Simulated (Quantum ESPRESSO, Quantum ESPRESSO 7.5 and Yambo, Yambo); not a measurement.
## Excitons of WSeS (2H monolayer (Janus)): kernels and approximations

How far does the k mesh set the exciton binding of WSeS (2H monolayer (Janus))?

Main program and level: Quantum ESPRESSO 7.5 and Yambo 5.3.0; PBE and many-body steps on it, plane waves.

## (1) The structure

The cell holds 3 atoms: 1 W, 1 S and 1 Se. Cell: a = 3.253 Å, b = 3.253 Å, c = 16.000 Å, α = 90.0°, β = 90.0°, γ = 120.0°. Vacuum lies along c.

Structure file:

```cif
data_structure
_symmetry_space_group_name_H-M 'P 1'
_symmetry_Int_Tables_number 1
_cell_length_a 3.2528
_cell_length_b 3.2528
_cell_length_c 16.0000
_cell_angle_alpha 90.000
_cell_angle_beta 90.000
_cell_angle_gamma 120.000
_cell_volume 146.61
loop_
_atom_site_label
_atom_site_type_symbol
_atom_site_fract_x
_atom_site_fract_y
_atom_site_fract_z
_atom_site_occupancy
W1 W 0.33333 0.66667 0.50369 1
S2 S 0.66667 0.33333 0.59975 1
Se3 Se 0.66667 0.33333 0.39656 1
```

The structure was relaxed with PBE. The runs that relaxed it are not among those shown. Spin-orbit coupling is left out unless a step names it.

## (2) Empty states on the mesh, 6×6×1 mesh, 90 bands

This step: Quantum ESPRESSO 7.5; DFT, PBE, plane waves, norm-conserving pseudopotentials.

The sums over transitions need many empty states on a uniform mesh; this step solves for them.

Input file pw.in:

```
&control
  calculation = 'nscf'
  prefix = 'x'
  outdir = 'o'
  pseudo_dir = 'pseudo'
/
&system
  ibrav = 0
  nat = 3
  ntyp = 3
  ecutwfc = 104.0
  nbnd = 90
  force_symmorphic = .true.
/
&electrons
  conv_thr = 1e-9
  electron_maxstep = 80
  diago_full_acc = .true.
  diago_thr_init = 5e-6
/
ATOMIC_SPECIES
  W 183.84 W.upf
  S 32.06 S.upf
  Se 78.971 Se.upf
CELL_PARAMETERS angstrom
  3.2527569928 -0.0000000002 0.0000000000
  -1.6263784962 2.8169701882 0.0000000000
  0.0000000000 0.0000000000 16.0000000000
ATOMIC_POSITIONS crystal
  W 0.3333333333 0.6666666667 0.5036943761
  S 0.6666666667 0.3333333333 0.5997470184
  Se 0.6666666667 0.3333333333 0.3965586055
K_POINTS automatic
  6 6 1 0 0 0
```

Started as:

```
$ OMP_NUM_THREADS=1 mpirun -n 4 pw.x -nk 4 -in pw.in > pw.out
```

Output:

```text
Program PWSCF v.7.5 starts

     This program is part of the open-source Quantum ESPRESSO suite
     for quantum simulation of materials; please cite
         "P. Giannozzi et al., J. Phys.:Condens. Matter 21 395502 (2009);
         "P. Giannozzi et al., J. Phys.:Condens. Matter 29 465901 (2017);
         "P. Giannozzi et al., J. Chem. Phys. 152 154105 (2020);
     in publications or presentations arising from this work. More details at

     Atomic positions and unit cell read from directory:
     o/x.save/

     Message from routine setup:
[...]
-206.3350-145.8337-145.8337-145.7891 -72.5156 -46.0289 -46.0250 -45.9916
[...]
29.4069  29.5719  29.6952  30.4733  30.5514  30.9267  31.3238  32.1047
    32.1913  32.5606  33.3258  33.3454  33.9997  34.0631  34.0933  34.4371
    34.6096  35.1564

          k =-0.0000-0.5774 0.0000 ( 17688 PWs)   bands (ev):

     [... further k-points ...]

     highest occupied, lowest unoccupied level (ev):     1.5289    3.2242

     XML data file, pseudopotentials, collected wavefunctions

=------------------------------------------------------------------------------=
   JOB DONE.
=------------------------------------------------------------------------------=
```

Run time: 24 s. Hardware: 4 MPI ranks of Arm Neoverse V2, shared host; peak memory 0.93 GiB; 97 s of CPU time.

This step gave:

```
gap                                                           : 1.695 eV
k of the valence top                                          : 0.3333, 0.3333, 0
k of the conduction bottom                                    : 0.3333, 0.3333, 0
least direct gap                                              : 1.695 eV
k points computed                                             : 7
lowest point of the top converged band, above the valence top : 31.41 eV
```

On this mesh the gap is 1.695 eV.

The density comes from a self-consistent run that is not shown.

## (3) Conversion and set-up

This step: Yambo 5.3.0; conversion and set-up on PBE, plane waves, norm-conserving pseudopotentials.

The states are converted to the many-body program's format and the q mesh is built.

Started as:

```
$ (cd o/x.save; p2y > p2y.log; mv SAVE ../..); yambo > setup.log
```

Output:

```text
 Yambo, version 5.3.0

 [02] CORE Variables Setup
 =========================

  [02.01] Unit cells
  ==================

  Cell kind             :  HCP
  Atoms in the cell     :  W  S  Se
  number of W  atoms    :  1
  number of S  atoms    :  1
  number of Se atoms    :  1

  List of atomic masses
  Mass of W     :  183.8400
  Mass of S     :  32.06000
  Mass of Se    :  78.97100

  List of atomic coordinates    : [cc]
  W1       : -0.55377E-10   3.5489       15.230      order 1
  S1       :   3.07341   1.77443  18.13372  order 2
[...]
BZ  Q-points                                      :   36

 K/Q-points units:
 rlu = crystal or reduced units; cc = cartesian coordinates; iku = interal k-units

 Q [1]          [rlu]:  0.000000  0.000000  0.000000
 Q [2]          [rlu]:  0.29565E-16  0.16667       0.0000
 Q [3]          [rlu]:  0.59129E-16  0.33333       0.0000
 Q [4]          [rlu]: -0.88694E-16 -0.50000       0.0000
 Q [5]          [rlu]:  0.166667  0.166667  0.000000
 Q [6]          [rlu]:  0.166667  0.333333  0.000000
 Q [7]          [rlu]:  0.333333  0.333333  0.000000

  [03.01] X indexes
  =================

   [03.01.01] Sigma indexes
   ========================

 [06] Game Over & Game summary
```

## (4) Screening and self-energy, 6×6×1 mesh, 90 bands, screening to 108.8 eV

G0W0 replaces the xc potential by the self-energy, built once from these orbitals. Only a window of levels is corrected, while the sums run over the empty bands that the input names.

This step: G0W0 on PBE, plane waves, norm-conserving pseudopotentials.

Input file gw1.in:

```
HF_and_locXC
gw0
dyson
ppa
em1d
rim_cut
rim_w
RandQpts= 3000000
RandGvec= 100 RL
CUTGeo= "slab z"
RandGvecW= 9 RL
EXXRLvcs= 104 Ry
VXCRLvcs= 416 Ry
Chimod= "HARTREE"
% BndsRnXp
 1 | 90 |
%
NGsBlkXp= 8 Ry
% LongDrXp
 1 | 1 | 0 |
%
% GbndRnge
 1 | 90 |
%
DysSolver= "n"
ExtendOut
PPAPntXp= 27.21138 eV
% QPkrange
 7 | 7 | 21 | 24 |
 1 | 1 | 21 | 24 |
%
```

Started as:

```
$ OMP_NUM_THREADS=2 mpirun -n 2 yambo -F gw1.in -J gw1 -C gw1 > gw1.log
```

Output:

```text
 Yambo, version 5.3.0

 [02] CORE Variables Setup
 =========================

  [... cell, symmetries and grids as in the set-up ...]

  [02.05] Energies & Occupations
  ==============================

  [X] === General ===
  [X] Electronic Temperature                        :  0.000000  0.000000 [eV K]
  [X] Bosonic    Temperature                        :  0.000000  0.000000 [eV K]
  [X] Finite Temperature mode                       : no
  [X] El. density                                   :  0.30012E+24 [cm-3]
[...]
QP @ state[ 1 ] b range                          :  21  24
  QP @ state[ 2 ] K range                          :   7   7
  QP @ state[ 2 ] b range                          :  21  24
  GF energies kind                                 : Perdew, Burke & Ernzerhof(X)+Perdew, Burke & Ernzerhof(C)
  GF WF`s kind                                     : Perdew, Burke & Ernzerhof(X)+Perdew, Burke & Ernzerhof(C)
  Xs energies kind                                 : Perdew, Burke & Ernzerhof(X)+Perdew, Burke & Ernzerhof(C)
  Xs WF`s kind                                     : Perdew, Burke & Ernzerhof(X)+Perdew, Burke & Ernzerhof(C)

 [14] Game Over & Game summary
```

Numbers from this step:

- G0W0 gap on the points computed: 2.668 eV
- starting gap on the mesh: 1.695 eV
- k of the valence top: 0.3333, 0.3333, 0
- k of the conduction bottom: 0.3333, 0.3333, 0
- least direct G0W0 gap on the computed points: 2.668 eV

The gap on the mesh goes from 1.70 eV to 2.67 eV, a correction of +0.97 eV.

The gap opens by 0.973 eV; the next steps shift the empty bands rigidly by 0.973 eV.

## (5) Empty states on the mesh, 6×6×1 mesh, 39 bands

This step: Quantum ESPRESSO 7.5; DFT, PBE, plane waves, norm-conserving pseudopotentials.

Changes to pw.in since step 2:

```diff
@@ -11,3 +11,3 @@
   ecutwfc = 104.0
-  nbnd = 90
+  nbnd = 39
   force_symmorphic = .true.
```

Started as:

```
$ OMP_NUM_THREADS=1 mpirun -n 4 pw.x -nk 4 -in pw.in > pw.out
```

Output:

```text
[banner, memory and clock lines left out]
Program PWSCF v.7.5 starts

     Atomic positions and unit cell read from directory:
     o/x.save/

     Message from routine setup:
     using ibrav=0 with symmetry is DISCOURAGED, use correct ibrav instead

     G-vector sticks info

     bravais-lattice index     =            0
     lattice parameter (alat)  =       6.1468  a.u.
     unit-cell volume          =     989.3511 (a.u.)^3
     number of atoms/cell      =            3
     number of atomic types    =            3
     number of electrons       =        44.00
[...]
11.2807  12.1145  12.6535  13.2497  13.9241  14.6027  14.6802

          k = 0.0000 0.3849 0.0000 ( 17727 PWs)   bands (ev):

  -206.3350-145.8337-145.8337-145.7891 -72.5156 -46.0289 -46.0250 -45.9916
[...]
-2.9597  -2.7557  -1.3631  -0.4265   0.2147   0.4147   3.8204   3.9542
     5.0208   5.8488   7.6677   8.1571   8.4749   9.1701   9.6363  10.9070
    11.3405  12.5456  12.9039  13.3919  13.6637  14.7071  15.0985

          k =-0.0000-0.5774 0.0000 ( 17688 PWs)   bands (ev):

     [... further k-points ...]

     highest occupied, lowest unoccupied level (ev):     1.5289    3.2242

     XML data file, pseudopotentials, collected wavefunctions
```

It took 7.5 s on 4 MPI ranks; peak memory 0.66 GiB; 30 s of CPU time.

Numbers from this step:

* gap: 1.695 eV
* k of the valence top: 0.3333, 0.3333, 0
* k of the conduction bottom: 0.3333, 0.3333, 0
* least direct gap: 1.695 eV
* k points computed: 7
* lowest point of the top converged band, above the valence top: 12.25 eV

On this mesh the gap is 1.695 eV.

## (6) Conversion and set-up

This step: Yambo 5.3.0; conversion and set-up on PBE, plane waves, norm-conserving pseudopotentials.

Started as:

```
$ (cd o/x.save; p2y > p2y.log; mv SAVE ../..); yambo > setup.log
```

Output:

```text
 Yambo, version 5.3.0

 [02] CORE Variables Setup
 =========================

  [02.01] Unit cells
  ==================

  Cell kind             :  HCP
  Atoms in the cell     :  W  S  Se
  number of W  atoms    :  1
  number of S  atoms    :  1
  number of Se atoms    :  1

  List of atomic masses
  Mass of W     :  183.8400
  Mass of S     :  32.06000
  Mass of Se    :  78.97100

  List of atomic coordinates    : [cc]
  W1       : -0.55377E-10   3.5489       15.230      order 1
  S1       :   3.07341   1.77443  18.13372  order 2
[...]
BZ  Q-points                                      :   36

 K/Q-points units:
 rlu = crystal or reduced units; cc = cartesian coordinates; iku = interal k-units

 Q [1]          [rlu]:  0.000000  0.000000  0.000000
 Q [2]          [rlu]:  0.29565E-16  0.16667       0.0000
 Q [3]          [rlu]:  0.59129E-16  0.33333       0.0000
 Q [4]          [rlu]: -0.88694E-16 -0.50000       0.0000
 Q [5]          [rlu]:  0.166667  0.166667  0.000000
 Q [6]          [rlu]:  0.166667  0.333333  0.000000
 Q [7]          [rlu]:  0.333333  0.333333  0.000000

  [03.01] X indexes
  =================

   [03.01.01] Sigma indexes
   ========================

 [06] Game Over & Game summary
```

[end of part 1 of 5]

[Paths, hosts, dates, memory and timing lines, banners, echoed tables and standing remarks are left out of the program output.]

[Logs are printed without paths, hosts, clocks, repeated set-up lines and the standing remarks that a program may print on its own settings, such as how far it seeks lower states.]

[Runs of the session that timed out or met a known fault of the program may be left out.]

[Hosts, paths, dates, database ids (printed as entryN), source tags and the programs' standing remarks are cut or masked in the printed files.]
